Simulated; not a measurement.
## OH on Al(100), bridge start, 2x2 cell: photoemission fingerprints

Wanted: core-level shifts and unfolded surface bands for OH on Al(100), bridge start, 2x2 cell.

Method: DFT, PBE, plane-wave PAW, default files, scalar-relativistic.

### Step 1. The structure

The cell holds 5 atoms: 5 Al. Its edges and angles: a = 2.857 Å, b = 2.857 Å, c = 23.080 Å, α = 90.0°, β = 90.0°, γ = 90.0°. It derives from Al. Vacuum lies along c.

### Step 2. The clean face

The clean face is the reference for what the added atoms change.

Input file input.yaml:

```yaml
crystal:
  lattice:
    - [2.856711396, 0.0, 0.0]
    - [0.0, 2.856711396, 0.0]
    - [0.0, 0.0, 23.08]
  atoms:
    - { symbol: Al, position: [0.0, 0.0, 0.675043328] }
    - { symbol: Al, position: [0.5, 0.5, 0.587521664] }
    - { symbol: Al, position: [0.0, 0.0, 0.5] }
    - { symbol: Al, position: [0.5, 0.5, 0.412478336] }
    - { symbol: Al, position: [0.0, 0.0, 0.324956672] }
kpoints:
  mp_grid: { grid: [14, 14, 1] }
scf:
  occupations: { method: fermi_dirac, width: 0.05 }
  n_extra_bands: 12
hamiltonian:
  xc: pbe
  pseudopotentials: { kind: paw }
output:
  forces: true
  write_potential: true
  volumetric_format: []
  dos:
    projected: true
    de: 0.05
    e_range: [-30, 12]
    method: { smearing: { sigma: 0.1, scheme: gaussian } }
efield:
  axis: 3
  dipole_correction: true
relax:
  f_tol: 0.03
  max_steps: 50
  constraints: [{ sites: [2, 3, 4] }]
```

Started as:

```
$ dft run input.yaml --threads 4 --pin off --max-ram 12288MiB --backend cpu --events-out ev --progress --plain --runs-dir out
```

Numbers of over 12 decimals in the logs are rounded to 6 here.

Output:

```text
scf.n_extra_bands = 12 over 8 filled bands (N_el = 15.0): the run solves 20 bands
Engine: dft, x86_64-unknown-linux-gnu
Pseudopotentials: kind: paw
Pseudopotential: Al, paw, valence charge 3, recommended cutoff 420 eV (normal), Al.paw
Functional definition: PBE
  parameter kappa = 0.804
  parameter beta = 0.066725
  exchange = pbe_x(kappa = kappa, mu = beta*pi^2/3)
  correlation = pbe_c(beta = beta)
Crystal: 5 atoms, lattice volume = 188.351 Å³
Basis set: ecut = 420 eV, 3697 PW (Γ), exchange–correlation on 40×40×320 points (8 copies of the dense FFT grid, shifted against one another)
Bands: 20, of which v1, the nominal top of the filled ones, is band 8 counted from 1 (7 counted from 0)
Symmetry: 8 space group operations
k-points: 36 of 196
Non-local potential: Al, projectors of the file, l = 0: 2, l = 1: 2, l = 2: 1
PAW form: soft (Blöchl's): semilocal exchange-correlation on the pseudo side does not see the compensation charge
PAW one-centre angular grid: Al, 110 points (default); XC on 64 Gauss nodes
Initial density: superposition of atomic densities (neutral atoms: chi_scale 0, normalization atom), corrected by the library's trained network
Initial wavefunctions: pseudopotential atomic-orbital guess
Functional: x = pbe(κ = 0.804, μ = 0.219515), c = pbe(β = 0.066725)
SCF iter   1: F=—  HF=-2686.563467 eV  |F-HF|=—  |Δ(HF+E_count)|=         —  Δρ=1.00e-3  dr2=5.78e-3  ethr=1.77e-3  p=0.000 e·Å  D=1.79e-14 V/Å  ΔV_dip=-0.00 eV  dr2_dipole=6.12e-7  V_vac-E_F(+/−)=4.17/4.17 eV  ⟨swp⟩=9.0  Hψ=5499  notcnv=0  defer=48
efield: sawtooth ramp at fractional position 0.9500 (placed from the atoms, in the widest stretch of the axis that holds none; the zero of the levels goes with the place), width 0.1000; the density the first Hamiltonian is built on has a dipole p = 0.000 e·Å; the dipole correction subtracts the counter field D = 1.79e-14 V/Å, which shifts the + side's vacuum level by -0.00 eV against the − side's; the planar-averaged density in the ramp window peaks in size at 1.2e-4 e/Å³
preconditioner: auto → LDOS  [metal: Δε(μ)=0.010 eV  Ē_g=8.641 eV  σ=0.050 eV  W_gap=0.05  n_scr=12 (ndim 8)  ℏωp=10.5 eV  f_vac=0.443  D(μ)=3.04/eV (n_scr^D=12)  β→1.0]
SCF iter   2: F=—  HF=-2686.563273 eV  |F-HF|=—  |Δ(HF+E_count)|=   1.95e-4  Δρ=3.86e-4  dr2=6.46e-4  ethr=3.85e-5  p=-0.000 e·Å  D=-7.04e-7 V/Å  ΔV_dip=0.00 eV  dr2_dipole=4.81e-7  V_vac-E_F(+/−)=4.29/4.29 eV  ⟨swp⟩=2.9  Hψ=1506  notcnv=0  defer=140
SCF iter   3: F=—  HF=-2686.563384 eV  |F-HF|=—  |Δ(HF+E_count)|=   1.11e-4  Δρ=1.05e-4  dr2=1.30e-4  ethr=4.31e-6  p=-0.000 e·Å  D=-2.58e-6 V/Å  ΔV_dip=0.00 eV  dr2_dipole=2.83e-8  V_vac-E_F(+/−)=4.29/4.29 eV  ⟨swp⟩=2.5  Hψ=892  notcnv=0  defer=140
iter 4 did not close the SCF: its close was put off for the readings that it lacked (scf_convergence_deferred on its scf_iter line)
SCF iter   4: F=-2686.563384 eV  HF=-2686.563380 eV  |F-HF|=4.02e-6  |Δ(HF+E_count)|=   3.75e-6  Δρ=3.29e-5  dr2=3.48e-6  ethr=8.69e-7  p=0.000 e·Å  D=7.80e-7 V/Å  ΔV_dip=-0.00 eV  dr2_dipole=1.31e-9  V_vac-E_F(+/−)=4.28/4.28 eV  ⟨swp⟩=2.3  Hψ=771  notcnv=0  defer=139
iter 5 did not close the SCF: its close was put off for the readings that it lacked (scf_convergence_deferred on its scf_iter line)
SCF iter   5: F=-2686.563385 eV  HF=-2686.563385 eV  |F-HF|=2.34e-7  |Δ(HF+E_count)|=   4.92e-6  Δρ=6.50e-6  dr2=1.37e-7  ethr=2.32e-8  p=0.000 e·Å  D=6.72e-8 V/Å  ΔV_dip=-0.00 eV  dr2_dipole=1.14e-10  V_vac-E_F(+/−)=4.28/4.28 eV  ⟨swp⟩=2.5  Hψ=993  notcnv=0  defer=139
SCF iter   6: F=-2686.563385 eV  HF=-2686.563385 eV  |F-HF|=5.95e-9  |Δ(HF+E_count)|=   2.63e-7  Δρ=1.50e-6  dr2=1.34e-8  ethr=9.15e-10  p=0.000 e·Å  D=3.14e-7 V/Å  ΔV_dip=-0.00 eV  dr2_dipole=5.64e-11  V_vac-E_F(+/−)=4.28/4.28 eV  ⟨swp⟩=13.4  Hψ=5204  notcnv=0
SCF 1 converged in 6 iterations: F = -2686.563385 eV  dr2 = 1.34e-8
  greatest PAW one-centre occupation: 0.476 electrons in one spin orbital (limit 2), on the Al atom at site 4 (counted from 0), in its partial waves of l = 0
relax step   1: F+E_penalty+E_count = -2686.56338523 eV  Δ(F+E_penalty+E_count) = +0.000e0 eV  max|allowed force component| = 7.741e-2 eV/Å  Δτ_max = 0.0000 Å  (6 SCF iters, dr2 threshold 2.25e-5 eV, accepted)
Initial density: handed on by an earlier stage of this run
Initial wavefunctions: those handed on with the density
iter 1 solved again at ethr=1.84e-4 eV; its pass at ethr=3.10e-3 eV (dr2=2.76e-2 eV) is discarded
SCF iter   1: F=—  HF=-2686.567429 eV  |F-HF|=—  |Δ(HF+E_count)|=         —  Δρ=9.74e-4  dr2=2.57e-2  ethr=1.84e-4  p=0.000 e·Å  D=3.10e-7 V/Å  ΔV_dip=-0.00 eV  dr2_dipole=6.62e-5  V_vac-E_F(+/−)=4.27/4.27 eV  ⟨swp⟩=2.0  Hψ=3077  notcnv=0  defer=165
efield: sawtooth ramp at fractional position 0.9500 (handed on by an earlier solve), width 0.1000; the density the first Hamiltonian is built on has a dipole p = 0.000 e·Å; the dipole correction subtracts the counter field D = 3.10e-7 V/Å, which shifts the + side's vacuum level by -0.00 eV against the − side's; the planar-averaged density in the ramp window peaks in size at 1.2e-6 e/Å³
preconditioner: auto → LDOS  [metal: Δε(μ)=0.017 eV  Ē_g=8.573 eV  σ=0.050 eV  W_gap=0.08  n_scr=12 (ndim 8)  ℏωp=10.5 eV  f_vac=0.437  D(μ)=3.34/eV (n_scr^D=12)  β→1.0]
SCF iter   2: F=—  HF=-2686.565454 eV  |F-HF|=—  |Δ(HF+E_count)|=   1.97e-3  Δρ=3.57e-4  dr2=1.93e-3  ethr=1.71e-4  p=0.000 e·Å  D=4.79e-4 V/Å  ΔV_dip=-0.01 eV  dr2_dipole=1.66e-4  V_vac-E_F(+/−)=4.28/4.29 eV  ⟨swp⟩=1.7  Hψ=616  notcnv=0  defer=165
SCF iter   3: F=—  HF=-2686.565228 eV  |F-HF|=—  |Δ(HF+E_count)|=   2.26e-4  Δρ=1.48e-4  dr2=2.77e-4  ethr=1.29e-5  p=0.001 e·Å  D=7.01e-4 V/Å  ΔV_dip=-0.02 eV  dr2_dipole=1.55e-5  V_vac-E_F(+/−)=4.27/4.29 eV  ⟨swp⟩=2.0  Hψ=888  notcnv=0  defer=165
SCF iter   4: F=—  HF=-2686.565211 eV  |F-HF|=—  |Δ(HF+E_count)|=   1.73e-5  Δρ=2.12e-5  dr2=3.01e-6  ethr=1.85e-6  p=0.001 e·Å  D=6.05e-4 V/Å  ΔV_dip=-0.01 eV  dr2_dipole=4.40e-8  V_vac-E_F(+/−)=4.27/4.29 eV  ⟨swp⟩=1.6  Hψ=613  notcnv=0  defer=165
SCF iter   5: F=—  HF=-2686.565542 eV  |F-HF|=—  |Δ(HF+E_count)|=   3.31e-4  Δρ=7.79e-6  dr2=4.04e-7  ethr=2.01e-8  p=0.001 e·Å  D=6.04e-4 V/Å  ΔV_dip=-0.01 eV  dr2_dipole=4.14e-8  V_vac-E_F(+/−)=4.27/4.29 eV  ⟨swp⟩=2.1  Hψ=932  notcnv=0  defer=165
SCF iter   6: F=-2686.565542 eV  HF=-2686.565542 eV  |F-HF|=7.32e-9  |Δ(HF+E_count)|=   1.49e-8  Δρ=1.95e-6  dr2=2.69e-8  ethr=6.67e-10  p=0.001 e·Å  D=6.12e-4 V/Å  ΔV_dip=-0.01 eV  dr2_dipole=1.06e-8  V_vac-E_F(+/−)=4.27/4.29 eV  ⟨swp⟩=15.1  Hψ=4861  notcnv=0
SCF 2 converged in 6 iterations: F = -2686.565542 eV  dr2 = 2.69e-8
  greatest PAW one-centre occupation: 0.477 electrons in one spin orbital (limit 2), on the Al atom at site 0 (counted from 0), in its partial waves of l = 0
relax step   2: F+E_penalty+E_count = -2686.56554158 eV  Δ(F+E_penalty+E_count) = -2.156e-3 eV  max|allowed force component| = 2.182e-2 eV/Å  Δτ_max = 0.0635 Å  (6 SCF iters, accepted)
NSCF: frozen V_eff on 36 k-points
the band table was solved once a step of the walk had ended and its energy, with any forces and stress, was formed, with the checks that follow a solve (6160 applications of the Hamiltonian). They found nothing against the state; the energy, forces and stress were not computed again (output.eigenvalues in the input reference)
WARN: The input density's exchange-correlation potential varies sharply where the density is thin. Do not read a vacuum level from v_tot or v_xc, or from such a field of the output density. On a cell that repeats whose density bears no net charge and no dipole along the vacuum's axis use v_es (v_loc + v_h of the components); under efield.dipole_correction with no amplitude use v_es + v_field, which holds any external [...]
SCF converged after 6 iterations
Free energy (F): -2686.565542 eV
Harris-Foulkes:  -2686.565542 eV  (|F-HF|=7.32e-9)
Internal energy: -2686.540505 eV  (E = F + TS)
E sigma→0 (E₀):  -2686.553023 eV
Entropy (-TS):   -0.025036 eV (-5.007 meV/atom)
Fermi energy:    1.121737 eV
Dipole field:    D = 0.000755 V/Å  (p = 0.000786 e·Å, saw-weighted, corrected)
Work function:   Φ+ = 4.2723 eV   Φ− = 4.2897 eV
Levels:          The Fermi level and band energies are counted from a zero that moves with the ramp; work functions are not
--- Per-component energies (eV) ---
  E_band       = -44.783108
  E_kinetic    = 108.490489
  E_local      = -2947.065142  (includes V_loc(G=0)·N_el)
  E_nonlocal   = 52.319272
  E_hartree    = 1450.174418
  E_xc         = -195.653782
  E_vxc        = -140.717444  (∫ρ·V_xc dr)
  E_paw        = -2336.479909  (= ΣΔE_a)
  E_vpaw       = -18.155421  (= ΣTr[D̂ρ^β])
  E_aug_tail   = -0.000011  (compensation charges beyond the density's cutoff)
  E_efield     = 0.000000  (sawtooth field / dipole correction)
  E_vefield    = -0.000208  (∫n·V_field dr)
  E_ewald      = 1181.674159
  E_smearing   = -0.025036  (= −TS)
  E_closure    = 0.000000  (closes the sum)
  Σ components = -2686.565542   (vs F -2686.565542, Δ=0.00e0)
--- Forces (eV/Å), atoms counted from 1 ---
  atom   1  Al    -0.00000000     0.00000000    -0.01418725
  atom   2  Al     0.00000000     0.00000000     0.02182274
  atom   3  Al     0.00000000     0.00000000     0.08292747
  atom   4  Al    -0.00000000    -0.00000000    -0.00649646
  atom   5  Al    -0.00000000    -0.00000000    -0.08409896
  max |Σ_I F_I| component: 3.25e-5 eV/Å
--- Band table (eV; the first three rows and the last of 36) ---
  k-point 0: bands = [... 4 lower, -2.8504, -0.9852, 2.0760, 4.1664, 5.0401, 6.1710, 6.3111, 6.7111, ... 8 higher]
  k-point 1: bands = [... 4 lower, -2.7607, -0.8995, 2.1603, 4.2520, 5.0173, 5.1425, 5.8641, 6.2814, ... 8 higher]
  k-point 2: bands = [... 4 lower, -2.4922, -0.6429, 2.3760, 3.0957, 3.8695, 4.5609, 5.2711, 5.4119, ... 8 higher]
  k-point 35: bands = [... 4 lower, -0.1533, -0.0682, 0.6085, 0.7750, 0.7750, 1.0606, 2.1221, 2.4564, ... 8 higher]
--- Relaxed structure (2 steps of the walk, 2 accepted, 0 SCFs on fresh bases) ---
  F+E_penalty+E_count = -2686.56554158 eV   max|allowed force component| = 2.182e-2 eV/Å
  atoms:
    - { symbol: Al, position: [4.3180449520819856e-18, 0.0, 0.677794] }
    - { symbol: Al, position: [0.5, 0.5, 0.588761] }
    - { symbol: Al, position: [0.0, 0.0, 0.500000] }
    - { symbol: Al, position: [0.5, 0.5, 0.412478] }
    - { symbol: Al, position: [0.0, 0.0, 0.324957] }
```

It took 3.1 s on 4 threads of Intel Xeon 6975P-C (Granite Rapids), shared host; peak memory 0.53 GiB.

The steps of the relaxation:

| step | energy less that of the first step (eV) | largest force component (eV/Å) |
| --- | --- | --- |
| 1 | 0.0000 | 0.0774 |
| 2 | -0.0022 | 0.0218 |

Forces are held to the 8 operations that the run works with; a distortion that breaks them can't arise in this run.

The atoms that moved most (Å):

| atom | dx | dy | dz | length |
| --- | --- | --- | --- | --- |
| Al1 | 0.000 | 0.000 | 0.063 | 0.063 |
| Al2 | 0.000 | 0.000 | 0.029 | 0.029 |

The relaxed structure:

```xyz
5
Lattice="2.8567 0.0000 0.0000 0.0000 2.8567 0.0000 0.0000 0.0000 23.0800" Properties=species:S:1:pos:R:3
Al    0.0000    0.0000   15.6435
Al    1.4284    1.4284   13.5886
Al    0.0000    0.0000   11.5400
Al    1.4284    1.4284    9.5200
Al    0.0000    0.0000    7.5000
```

This step gave:

* free energy: -2686.5655 eV
* energy at zero smearing: -2686.5530 eV
* smearing term TS: 0.02504 eV
* Fermi energy: 1.122 eV
* symmetry operations: 8
* zero of energy: Fermi level
* share of occupied states in no projected shell: 0.015 of the occupied states in the window
* DOS at the Fermi level: 3.269 states/eV/cell
* work function, upper face: 4.274 eV
* work function, lower face: 4.288 eV

This run's widths, added to any smearing of the DOS itself: Gaussian 0.35 eV, Lorentzian 0.05 eV plus 0.05 an eV of depth. Table of intensity by binding energy, zero at the Fermi level; values in % of the maximum within 13 eV:

| binding energy (eV) | 21.2 eV | 40.8 eV | 250 eV | 1486.7 eV | 5950 eV |
| --- | --- | --- | --- | --- | --- |
| -1.0 | 1.57 | 1.50 | 1.52 | 1.57 | 1.58 |
| -0.5 | 3.01 | 2.95 | 2.98 | 3.01 | 3.00 |
| 0.0 | 43.8 | 45.0 | 45.6 | 43.5 | 42.5 |
| 0.5 | 94.8 | 95.2 | 95.4 | 94.6 | 93.9 |
| 1.0 | 96.5 | 96.6 | 97.1 | 96.2 | 95.3 |
| 1.5 | 76.9 | 78.4 | 78.7 | 76.3 | 75.0 |
| 2.0 | 89.2 | 90.0 | 89.7 | 88.3 | 87.2 |
| 2.5 | 93.9 | 87.9 | 88.1 | 94.5 | 95.8 |
| 3.0 | 85.1 | 78.5 | 79.6 | 85.9 | 87.3 |
| 3.5 | 87.3 | 78.8 | 80.1 | 88.5 | 90.6 |
| 4.0 | 87.7 | 77.7 | 78.7 | 89.1 | 91.8 |
| 4.5 | 63.7 | 57.5 | 59.0 | 64.6 | 65.8 |
| 5.0 | 76.6 | 68.0 | 69.8 | 77.7 | 79.7 |
| 5.5 | 65.5 | 58.7 | 59.9 | 66.3 | 67.8 |
| 6.0 | 71.3 | 63.0 | 64.8 | 72.4 | 74.2 |
| 6.5 | 58.0 | 51.0 | 52.6 | 59.0 | 60.5 |
| 7.0 | 51.4 | 45.1 | 46.9 | 52.4 | 53.8 |
| 7.5 | 54.3 | 46.9 | 48.9 | 55.5 | 57.2 |
| 8.0 | 48.5 | 41.2 | 43.0 | 49.7 | 51.5 |
| 8.5 | 42.7 | 35.4 | 37.4 | 44.0 | 45.8 |
| 9.0 | 38.1 | 30.5 | 32.4 | 39.5 | 41.5 |
| 9.5 | 35.7 | 27.3 | 29.2 | 37.4 | 39.8 |
| 10.0 | 27.6 | 19.8 | 21.6 | 29.3 | 31.6 |
| 10.5 | 20.4 | 13.6 | 15.1 | 22.0 | 24.2 |
| 11.0 | 9.08 | 6.09 | 6.72 | 9.78 | 10.7 |
| 11.5 | - | 2.62 | 2.84 | 3.88 | 4.20 |
| 12.0 | - | 1.60 | 1.72 | 2.26 | 2.42 |

The planar mean, electrostatic potential oscillates, so the rows of the table below give means over windows of 2.02 Å about each position, cut where the curve ends. Its maxima inside the range that stand out by 2 % of the span (Å: eV): 8.5: -2.07, 10.5: -2.07, 12.5: -1.86, 14.6: -1.86. Its minima: 7.5: -5.87, 9.5: -6.07, 11.5: -6.08, 13.6: -6.05, 15.6: -5.87.

From the Fermi level. Planar mean, electrostatic potential against z; means over each step:

| z (Å) | planar mean, electrostatic potential (eV) |
| --- | --- |
| 1.01 | 4.29 |
| 3.03 | 4.29 |
| 5.05 | 4.03 |
| 7.07 | -3.08 |
| 9.09 | -4.63 |
| 11.11 | -4.64 |
| 13.13 | -4.53 |
| 15.15 | -4.38 |
| 17.17 | 2.00 |
| 19.19 | 4.26 |
| 21.21 | 4.27 |

The spectra weight each projected shell by its atomic cross section (Dirac–Hartree–Slater) and angular factor, for linear light with the analyser at 0° from the polarisation. Broadening, on top of any smearing of the DOS itself: a Gaussian of 0.35 eV and a Lorentzian of 0.05 eV plus 0.05 times the binding energy (full widths), Fermi edge at 20 K. Each atom is damped by exp[−depth/(λ cos θ)], θ = 30° from the normal, λ from the universal curve. Curves are cut 10 eV under the photon energy, above any shell that the free atom's threshold puts out of reach, or at the lower edge of the window: 11.2 eV at 21.2 eV, 12.5 eV at 40.8 eV, 12.5 eV at 250 eV, 12.5 eV at 1486.7 eV and 12.5 eV at 5950 eV. Dipole terms alone, which is rough above 3 keV; no background, satellites or final-state effects.

How the area divides among the shells (%):

| shell | 21.2 eV | 40.8 eV | 250 eV | 1486.7 eV | 5950 eV |
| --- | --- | --- | --- | --- | --- |
| Al 3s | 81.7 | 53.8 | 54.4 | 87.3 | 97.2 |
| Al 3p | 18.3 | 46.2 | 45.6 | 12.7 | 2.8 |

Cross sections used, in Mb an electron:

| shell | 21.2 eV | 40.8 eV | 250 eV | 1486.7 eV | 5950 eV |
| --- | --- | --- | --- | --- | --- |
| Al 3s | 0.15 | 0.15 | 0.012 | 3.5e-4 | 1.0e-5 |
| Al 3p | 0.070 | 0.10 | 0.0061 | 4.0e-5 | 3.1e-7 |

At the Fermi level the DOS is 3.27 states/eV a cell, and on the broadened curves Al 3p holds 72 % of the total there.

(Part 1 of 5 ends here.)

[Logs are printed without paths, hosts, clocks, repeated set-up lines and the standing remarks that a program may print on its own settings, such as how far it seeks lower states.]

[Hosts, paths, dates, database ids (printed as entryN), source tags and the programs' standing remarks are cut or masked in the printed files.]

[Maps of the electrostatic potential energy from the program leave out the sawtooth potential of an applied field or a dipole correction, so their vacuum need not be flat; work functions include it.]
